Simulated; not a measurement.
# Effective band structure of Ce3NO2 (O on 67 % of the N sites, one arrangement)

How much of the parent's band structure survives the second element in Ce3NO2 (O on 67 % of the N sites, one arrangement)? Spin–orbit coupling is left out of the bands unless a step names it.

Main program and level: unnamed code; DFT, PBE+U, plane-wave PAW, default files, scalar-relativistic.

This is a report of a sequence of runs, with most program output left out.

The structure was built from a prototype and need not be the compound's stable phase.

In doubt: a part-filled 4f shell, where there is one, can sit in one of many states, so energies may not be the lowest and differences between runs may mislead; derivatives with an open 4f shell can jump between states, which bears on forces and vibrations.

### Step 1. Starting point

It takes space group C2/m (No. 12, monoclinic). Conventional cell: a = 6.096 Å, b = 10.559 Å, c = 6.096 Å, α = 90.00°, β = 109.47°, γ = 90.00°. Ce has 4 O at 2.49 Å and 2 N at 2.49 Å nearest. Nearest to Ce lie 4 O at 2.49 Å and 2 N at 2.49 Å. O has 6 Ce at 2.49 Å nearest. Nearest to N lie 6 Ce at 2.49 Å. Nearest to O lie 6 Ce at 2.49 Å. O has 6 Ce at 2.49 Å nearest. It derives from CeN. How the cell was made: substitutional alloy; site: N; solute: O; fraction 0.6667; sites picked by the rule 'random', which a small cell need not show; lattice typed at the start. Farther neighbours and most contacts between anions are not listed.

### Step 2. Relaxation

Atoms near a foreign or missing neighbour move off the ideal sites, so they are relaxed first.

input.yaml

```yaml
crystal:
  lattice:
    - [2.4887310816, -2.4887310816, -4.9774621633]
    - [2.4887310816, 4.9774621633, 2.4887310816]
    - [2.4887310816, -2.4887310816, 4.9774621633]
  atoms:
    - { symbol: Ce, position: [0.6666666667, 0.3333333333, 0.0], spin: 1.0 }
    - { symbol: Ce, position: [0.5, 0.0, 0.5], spin: 1.0 }
    - { symbol: Ce, position: [0.8333333333, 0.6666666667, 0.5], spin: 1.0 }
    - { symbol: Ce, position: [0.0, 0.0, 0.0], spin: 1.0 }
    - { symbol: Ce, position: [0.3333333333, 0.6666666667, 0.0], spin: 1.0 }
    - { symbol: Ce, position: [0.1666666667, 0.3333333333, 0.5], spin: 1.0 }
    - { symbol: O, position: [0.75, 0.0, 0.25] }
    - { symbol: "N", position: [0.5833333333, 0.6666666667, 0.75] }
    - { symbol: "N", position: [0.9166666667, 0.3333333333, 0.75] }
    - { symbol: O, position: [0.0833333333, 0.6666666667, 0.25] }
    - { symbol: O, position: [0.4166666667, 0.3333333333, 0.25] }
    - { symbol: O, position: [0.25, 0.0, 0.75] }
magnetization:
  spin_polarized: true
kpoints:
  mp_grid: { grid: [6, 6, 6] }
scf:
  occupations: { method: fermi_dirac, width: 0.05 }
  n_extra_bands: 14
hamiltonian:
  xc: pbe
  pseudopotentials: { kind: paw }
  hubbard: [{ species: Ce, l: f, u_eff: 5 }]
output:
  forces: true
relax:
  f_tol: 0.04
  max_steps: 40
```

Command:

```sh
$ dft run input.yaml --threads 8 --pin off --max-ram 12288MiB --backend cpu --events-out ev --progress --plain --runs-dir out
```

The job ended after 19 min (8 threads of Arm Neoverse N1, shared host; peak memory 5.1 GiB).

Relaxation path:

```csv
step,energy less that of the first step (eV),largest force component (eV/Å)
1,0.0000,0.3302
2,0.1605,0.8721
3,-0.0414,0.0305
4,-0.1006,0.0300
```

Relaxation step 2 was tried and not accepted.

The atoms that moved most (Å):

```csv
atom,dx,dy,dz,length
O10,-0.030,-0.030,0.000,0.042
O11,0.030,0.030,0.000,0.042
Ce6,0.019,-0.002,0.019,0.027
Ce5,-0.019,0.002,-0.019,0.027
Ce1,-0.002,0.019,-0.019,0.027
Ce3,0.002,-0.019,0.019,0.027
Ce4,-0.010,0.010,0.007,0.016
Ce2,0.010,-0.010,-0.007,0.016
```

Final coordinates:

```cif
data_structure
_symmetry_space_group_name_H-M 'P 1'
_symmetry_Int_Tables_number 1
_cell_length_a 6.0961
_cell_length_b 6.0961
_cell_length_c 6.0961
_cell_angle_alpha 80.406
_cell_angle_beta 109.471
_cell_angle_gamma 120.000
_cell_volume 184.98
loop_
_atom_site_label
_atom_site_type_symbol
_atom_site_fract_x
_atom_site_fract_y
_atom_site_fract_z
_atom_site_occupancy
Ce1 Ce 0.66750 0.33557 0.99597 1
Ce2 Ce 0.50269 0.00000 0.50136 1
Ce3 Ce 0.83250 0.66443 0.50403 1
Ce4 Ce 0.99731 0.00000 0.99864 1
Ce5 Ce 0.33193 0.66443 0.99597 1
Ce6 Ce 0.16807 0.33557 0.50403 1
O7 O 0.75000 0.00000 0.25000 1
N8 N 0.58404 0.66809 0.75000 1
N9 N 0.91596 0.33191 0.75000 1
O10 O 0.07934 0.65869 0.25000 1
O11 O 0.42066 0.34131 0.25000 1
O12 O 0.25000 0.00000 0.75000 1
```

Numbers from this step:

```yaml
free_energy: -42503.8335 eV
energy_at_zero_smearing: -42503.8190 eV
smearing_term_ts: 0.02894 eV
fermi_energy: 16.83 eV
absolute_magnetization: 6.265 μB
symmetry_operations: 2
```

The relaxation ends 8.4 meV an atom lower, with a largest force component of 0.030 eV/Å.

### Step 3. Effective bands

The supercell folds the bands of 6 small cells together. Projecting each state on the small cell's wave vectors undoes that and gives the initial-state part of what angle-resolved photoemission maps, without matrix elements.

input.yaml

```yaml
crystal:
  lattice:
    - [2.4887310816, -2.4887310816, -4.9774621633]
    - [2.4887310816, 4.9774621633, 2.4887310816]
    - [2.4887310816, -2.4887310816, 4.9774621633]
  atoms:
    - { symbol: Ce, position: [0.6674982957, 0.3355677517, -0.0040282822], spin: 1.0 }
    - { symbol: Ce, position: [0.502692072, 0.0, 0.5013618827], spin: 1.0 }
    - { symbol: Ce, position: [0.8325017043, 0.6644322483, 0.5040282822], spin: 1.0 }
    - { symbol: Ce, position: [-0.002692072, 0.0, -0.0013618827], spin: 1.0 }
    - { symbol: Ce, position: [0.331930544, 0.6644322483, -0.0040282822], spin: 1.0 }
    - { symbol: Ce, position: [0.168069456, 0.3355677517, 0.5040282822], spin: 1.0 }
    - { symbol: O, position: [0.75, 0.0, 0.25] }
    - { symbol: "N", position: [0.5840449493, 0.6680898986, 0.75] }
    - { symbol: "N", position: [0.9159550507, 0.3319101014, 0.75] }
    - { symbol: O, position: [0.0793439755, 0.658687951, 0.25] }
    - { symbol: O, position: [0.4206560245, 0.341312049, 0.25] }
    - { symbol: O, position: [0.25, 0.0, 0.75] }
magnetization:
  spin_polarized: true
kpoints:
  mp_grid: { grid: [6, 6, 6] }
scf:
  occupations: { method: fermi_dirac, width: 0.05 }
  n_extra_bands: 14
hamiltonian:
  xc: pbe
  pseudopotentials: { kind: paw }
  hubbard: [{ species: Ce, l: f, u_eff: 5 }]
output:
  forces: true
  stress: true
  efg: { contact_densities: true }
  dos:
    projected: true
    de: 0.05
    e_range: [-30, 12]
    method: { smearing: { sigma: 0.1, scheme: gaussian } }
  eigenstates:
    kpoints:
      - [0.0, 0.0, 0.0]
      - [-0.05, 0.1, -0.05]
      - [-0.1, 0.2, -0.1]
      - [-0.15, 0.3, -0.15]
      - [-0.2, 0.4, -0.2]
      - [-0.25, 0.5, -0.25]
      # [... 33 more points ...]
      - [-0.375, 0.125, -0.375]
      - [-0.4375, 0.0625, -0.4375]
    e_range: [-9.0, 4.0]
    unfold: { supercell_matrix: [[-2, 0, 1], [1, 0, 1], [0, 2, -1]] }
  write_density: true
  write_potential: true
  elf: true
  volumetric_format: npy
```

It took 11 min on 8 threads; peak memory 3.1 GiB; 83 min of CPU time.

Numbers from this step:

```
free energy                                    : -42503.7743 eV
energy at zero smearing                        : -42503.7580 eV
smearing term TS                               : 0.03272 eV
Fermi energy                                   : 16.84 eV
magnetization                                  : 5.961 μB
absolute magnetization                         : 6.266 μB
symmetry operations                            : 4
pressure                                       : 17.34 GPa
zero of energy                                 : Fermi level
share of occupied states in no projected shell : 0.0019 of the occupied states in the window
DOS at the Fermi level                         : 4.045 states/eV/cell
```

A(k,E), total, spin up over k along the path and E. Zero: Fermi level.

Ten even steps from '0' (0.0 eV⁻¹) to '9' (4.5 eV⁻¹), each cell a mean:
```
325000000003212223243200410200
250000000001322442552000141000
940000000000013479610000016100
022000000001000000000000000000
001100000000000000000000000200
000200000120000000000000000000
000021000100000000000000000010
000003213110000000000000001121
000000354333321000001233332245
444467974222123344333111003447
554433223221112355421000132122
000000000100000000110000000000
111111100001100111000000000000
221112112220011332320000011121
011121000233112200033101321110
012210000002333110114433222100
000000000000221000001444310000
000000000000000000000021000000
000000000000000000000000000000
000000000000000000000000000000
000000000000000000000000000000
000000000000000000000000000000
```
Columns: k along the path (Å⁻¹) from 0 to 5.66 (not evenly spaced); rows upwards: E (eV) from -8.7 to 1.99.

A(k,E), total, spin dn over k along the path and E. Zero: Fermi level.

Values in eV⁻¹, 12 rows by 16 columns, each cell a mean:
```
2.25 0.42 0.04 0.02 0.03 0.08 1.07 0.58 1.75 2.18 1.36 0.65 0.11 1.55 0.47 0.02
1.42 0.17 0.02 0.02 0.02 0.23 0.31 0.94 1.18 1.46 0.83 0.05 0.03 0.23 0.76 0.02
0.08 0.69 0.04 0.03 0.04 0.71 0.03 0.05 0.06 0.06 0.05 0.02 0.02 0.03 0.38 0.05
0.03 0.28 0.55 0.06 0.42 0.14 0.02 0.02 0.03 0.03 0.03 0.02 0.01 0.02 0.12 0.31
0.08 0.09 0.62 1.37 1.06 0.22 0.13 0.10 0.08 0.07 0.04 0.05 0.06 0.05 0.17 1.24
1.44 1.19 1.45 1.80 1.55 1.07 0.74 0.67 1.11 1.45 0.64 0.30 0.27 0.91 1.40 1.58
0.41 0.34 0.35 0.26 0.21 0.29 0.24 0.23 0.38 0.37 0.29 0.05 0.04 0.15 0.23 0.25
0.90 0.70 0.83 0.58 0.76 1.14 0.48 0.49 1.06 0.97 1.05 0.22 0.29 0.93 0.61 0.66
0.36 0.90 0.49 0.18 0.24 0.50 1.54 1.61 0.59 0.34 1.19 1.93 1.81 1.12 0.79 0.22
0.03 0.06 0.03 0.03 0.03 0.04 0.15 0.19 0.04 0.03 0.08 0.71 0.82 0.10 0.05 0.03
0.01 0.01 0.01 0.01 0.01 0.01 0.02 0.02 0.01 0.01 0.01 0.03 0.04 0.02 0.01 0.01
0.01 0.01 0.01 0.00 0.00 0.01 0.01 0.01 0.01 0.01 0.01 0.01 0.01 0.01 0.01 0.00
```
Columns: k along the path (Å⁻¹) from 0 to 5.66 (not evenly spaced); rows upwards: E (eV) from -8.7 to 1.99.

Peaks of A(k,E) at the labelled points: for each region the eleven nearest the zero at most, each over 6 % of that point's highest, and the highest may be left out; weight and spread sum the levels within three half widths or 0.3 eV, so near peaks share levels. Peaks of the spectral function, the first 40 of 53 rows:

```csv
point,weight on,E (eV),A (1/eV),weight near the peak,rms spread of levels (eV)
Γ,total,-5.28,1.267,0.597,0.141
Γ,total,-5.22,1.265,0.406,0.062
Γ,total,-4.5,4.736,2.035,0.137
Γ,total,-4.24,3.466,1.739,0.133
Γ,total,-2.98,7.595,4.208,0.119
Γ,total,-2.8,7.903,3.622,0.102
Γ,total,0.9,13.14,5.986,0.12
Γ,total,1.14,13.05,5.993,0.12
Γ,total,1.68,4.668,1.936,0.116
Γ,total,1.88,4.45,1.907,0.108
X,total,-5.52,0.657,0.233,0.087
X,total,-5.36,0.589,0.326,0.182
X,total,-5.08,0.561,0.193,0.136
X,total,-4.7,1.811,0.721,0.072
X,total,-4.58,2.011,0.979,0.167
X,total,-4.26,2.033,0.523,0.029
X,total,-2.74,7.664,4.05,0.138
X,total,-2.44,9.336,4.903,0.165
X,total,-2.22,5.899,4.211,0.202
X,total,-1.94,4.537,2.028,0.137
U,total,-4.56,3.824,1.09,0.04
U,total,-3.44,2.171,0.785,0.09
U,total,-3.04,2.618,0.837,0.123
U,total,-2.62,4.545,1.469,0.075
U,total,-1.94,3.814,0.979,0.019
U,total,-0.5,4.232,1.889,0.112
U,total,-0.28,4.216,1.889,0.112
U,total,0.7,0.325,0.076,0.041
K,total,-4.54,3.022,1.038,0.123
K,total,-4.26,2.109,0.97,0.14
K,total,-3.2,3.713,1.073,0.084
K,total,-2.86,1.797,0.994,0.142
K,total,-2.52,4.042,1.295,0.073
K,total,-1.94,3.906,1.01,0.035
K,total,-0.48,4.279,1.935,0.118
K,total,-0.24,4.25,1.935,0.118
L,total,-5.9,8.113,2.45,0.042
L,total,-5.52,3.462,1.088,0.084
L,total,-5.38,2.356,1.128,0.107
L,total,-4.58,0.564,0.174,0.091
```

The DOS has structure finer than the step of the table below, so its rows give means over 1 eV, whole bins alone (the curve runs from -23.0 to 1.73 eV). Peaks (eV: height): total -20.7: 15.3, -17.1: 21.9, -5.3: 24.2, -3.0: 17.7; O 2p -5.9: 9.63, -5.3: 17.1, -4.6: 11.5; Ce 5d -5.3: 4.36, -3.0: 4.05, 0.9: 4.72, 1.5: 4.12; N 2p -3.0: 9.75; Ce 4f -2.1: 11.3.

The DOS by E, zero at the Fermi level; means over each step; 7 of 10 lines; values in states/eV/cell:

```csv
E (eV),total,O 2p,Ce 5d,N 2p,Ce 4f,N 2s,Ce 6p
-22,1.3e-4,0,6.1e-6,0,0,0,0
-21,5.69,0.0145,0.571,0.0156,0.0190,0.0263,0
-20,2.31,0.00664,0.257,0.00557,0.00531,0.0136,0
-19,3.36,0.0742,0.179,0.0215,0.00322,0.320,0
-18,7.84,0.224,0.337,0.128,0.00725,0.143,0
-17,18.0,0.264,0.308,0.158,0.0166,0.0247,0
-16,6.77,0.0355,0.109,0.0249,0.0154,0.00880,0
-15,6.1e-4,0,5.2e-6,0,0,0,0
-14,0,0,0,0,0,0,0
-13,1.82,0.0170,0.283,4.1e-4,0.0160,1.07,0.365
-12,2.18,0.0150,0.265,5.2e-4,0.0190,1.28,0.462
-11,0,0,0,0,0,0,0
-10,0,0,0,0,0,0,0
-9,0,0,0,0,0,0,0
-8,0,0,0,0,0,0,0
-7,0.00561,0.00302,0.00162,2.2e-4,0,0,1.5e-5
-6,7.31,4.90,1.56,0.188,0.0658,0.0101,0.105
-5,14.7,10.6,2.35,0.494,0.222,0.0675,0.519
-4,2.25,1.60,0.252,0.168,0.0572,0.00371,0.126
-3,12.4,1.20,2.68,6.33,1.18,0.00435,0.629
-2,5.92,0.133,0.626,0.315,4.79,2.3e-4,0.0313
-1,1.89,0.0933,1.46,0.0820,0.227,1.1e-4,0.00423
0,3.39,0.186,2.63,0.128,0.381,1.2e-4,0.0172
1,5.27,0.314,3.72,0.215,0.856,8.8e-4,0.0366
```

Simulated valence spectra by photon energy, shown to 13 eV, since a deeper line would dwarf them at some energies; the 100 % can be that line's tail at the edge; this run's widths, added to any smearing of the DOS itself: Gaussian 0.6 eV, Lorentzian 0.1 eV plus 0.08 an eV of depth. Intensity against binding energy, zero at the Fermi level; values in % of the maximum within 13 eV:

```csv
binding energy (eV),21.2 eV,40.8 eV,60 eV,1486.7 eV,5950 eV
-1.0,1.23,1.16,1.28,1.98,5.80
-0.5,3.25,2.18,2.25,4.37,10.0
0.0,17.4,8.43,7.71,20.6,39.2
0.5,23.0,11.3,10.5,27.4,50.6
1.0,20.3,11.3,12.0,26.3,45.2
1.5,16.1,15.6,25.0,36.9,40.1
2.0,21.8,38.5,74.8,91.4,60.3
2.5,52.9,59.1,84.0,84.5,73.2
3.0,88.1,73.8,74.6,56.4,84.4
3.5,52.8,43.6,41.6,28.5,51.9
4.0,33.4,32.9,33.2,15.7,30.4
4.5,62.4,65.2,66.3,24.6,46.0
5.0,91.5,93.0,93.5,36.6,70.2
5.5,94.3,93.3,92.9,39.5,79.7
6.0,58.2,56.6,56.0,26.3,58.2
6.5,23.2,22.6,22.3,12.2,31.7
7.0,8.65,8.77,8.65,6.22,20.4
7.5,4.46,4.81,4.72,4.69,18.3
8.0,2.81,3.27,3.18,4.31,18.7
8.5,1.97,2.52,2.42,4.34,20.0
9.0,1.46,2.13,2.01,4.61,22.1
9.5,1.13,1.93,1.81,5.08,24.8
10.0,0.908,1.89,1.76,5.81,28.5
10.5,0.745,2.00,1.88,6.91,33.5
11.0,0.623,2.36,2.30,8.75,40.7
11.5,-,3.28,3.42,12.3,52.6
12.0,-,5.36,6.03,19.6,73.8
12.5,-,7.12,8.15,26.1,95.2
```

Maxima picked by a test of local sharpness, so broad peaks and shoulders can be missing; peaks within 0.45 eV of a curve's cut are left out. Valence peaks, by row:

```csv
photon energy (eV),binding energy (eV),height (% of the maximum within 13 eV),main shell,its share (%)
21.2,5.3,100,O 2p,71.17
21.2,3,88.64,N 2p,56.93
21.2,0.35,23.73,Ce 5d,86.32
40.8,17.05,39.8,Ce 5p,87
40.8,12.5,7.142,N 2s,53.59
40.8,5.25,100,O 2p,87.1
40.8,2.95,74.59,N 2p,59.77
60,20.5,11.05,O 2s,61.08
60,17,23.81,Ce 5p,73.77
60,12.5,8.172,N 2s,70.6
60,5.25,100,O 2p,90.13
60,2.3,86.82,Ce 4f,76.02
1487,17.05,251.2,Ce 5p,94.75
1487,12.6,26.31,N 2s,40.95
1487,5.35,41.01,Ce 5d,60.24
1487,2.2,100,Ce 4f,86.9
1487,0.35,27.98,Ce 5d,74.93
5950,17.05,1498,Ce 5p,98.1
5950,5.4,81.17,Ce 5d,64.36
5950,2.95,85.04,Ce 5d,65.55
5950,0.35,52.14,Ce 5d,85.1
```

The intensity has structure finer than the step of the table below, so its rows give means over 2 eV, whole bins alone (the curve runs from -23.0 to 1.43 eV). Peaks (eV: height): O K -5.3: 99.9; O K, E along x -5.3: 97.9; O K, E along y -5.3: 97.9; O K, E along z -5.3: 104; N K -3.0: 99.4.

Shapes are the site's partial DOS without matrix elements, which overweights lines from ligand s bands. The intensity by emission energy less the core level's binding energy, zero at the Fermi level; means over each step; 7 of 8 lines; values in % of the unpolarised maximum:

```csv
emission energy less the core level's binding energy (eV),O K,"O K, E along x","O K, E along y","O K, E along z",N K,"N K, E along x","N K, E along y"
-20,0.532,0.532,0.532,0.531,0.378,0.378,0.378
-18,1.68,1.68,1.68,1.68,1.31,1.31,1.31
-16,1.04,1.06,1.06,1.02,0.818,0.809,0.809
-14,0.444,0.444,0.444,0.442,0.202,0.201,0.201
-12,0.589,0.586,0.586,0.594,0.158,0.158,0.158
-10,0.925,0.924,0.924,0.926,0.211,0.211,0.211
-8,3.23,3.23,3.23,3.23,0.468,0.468,0.468
-6,53.8,53.4,53.4,54.6,4.44,4.38,4.38
-4,37.3,37.7,37.7,36.5,28.2,28.5,28.5
-2,6.45,6.45,6.45,6.45,27.4,27.2,27.2
0,1.59,1.56,1.56,1.55,1.70,1.65,1.65
```

Spin density in the ac plane of the conventional cell at fractional y = 0.166, with atoms of Ce and N and O within 0.2 Å of it.

Ten even steps from '_' (0.0 e/Å³) to '@' (1.3 e/Å³), each cell a mean:
```
__________________________________
________....______________________
________----..____________________
______==@@**::____________________
____::**@@==______________________
____..----________________________
______..__________________________
__________________________________
__________________________________
__________________________________
__________________________::..____
________________________==**--..__
______________________--@@@@--..__
____________________..--##==______
______________________..::________
__________________________________
__________________________________
```
Columns run along a (6.1 Å), rows up along c (6.1 Å), edges of the conventional cell, whose origin can differ from the input's. Atoms in or near the plane, at fractional coordinates: Ce at (0.75, 0.25), Ce at (0.25, 0.75), N at (0.00, 0.00), O at (0.50, 0.50).

ELF in the ac plane of the conventional cell at fractional y = 0.166, with atoms of Ce and N and O within 0.2 Å of it. It is the smooth field of the valence electrons, not physical close to the nuclei.

Ten even steps from '0' (0.06) to '9' (0.86), each cell a mean:
```
58623541000113796
86358984101113799
52598998201112477
24972597200000233
27952794111000111
28999952465200110
14898525898510000
01453158779620000
00010388578411210
00001489885247741
00100268852599984
11100024315976995
12200001039822883
46420000159956952
88742111148999636
78862110015884268
27841110001222585
```
Columns run along a (6.1 Å), rows up along c (6.1 Å), edges of the conventional cell, whose origin can differ from the input's. Atoms in or near the plane, at fractional coordinates: Ce at (0.75, 0.25), Ce at (0.25, 0.75), N at (0.00, 0.00), O at (0.50, 0.50).

(Part 1 of 2 ends here.)

[Logs are printed without paths, hosts, clocks, repeated set-up lines and the standing remarks that a program may print on its own settings, such as how far it seeks lower states.]

[Hosts, paths, dates, database ids (printed as entryN), source tags and the programs' standing remarks are cut or masked in the printed files.]

[Maps of the electrostatic potential energy from the program leave out the sawtooth potential of an applied field or a dipole correction, so their vacuum need not be flat; work functions include it.]
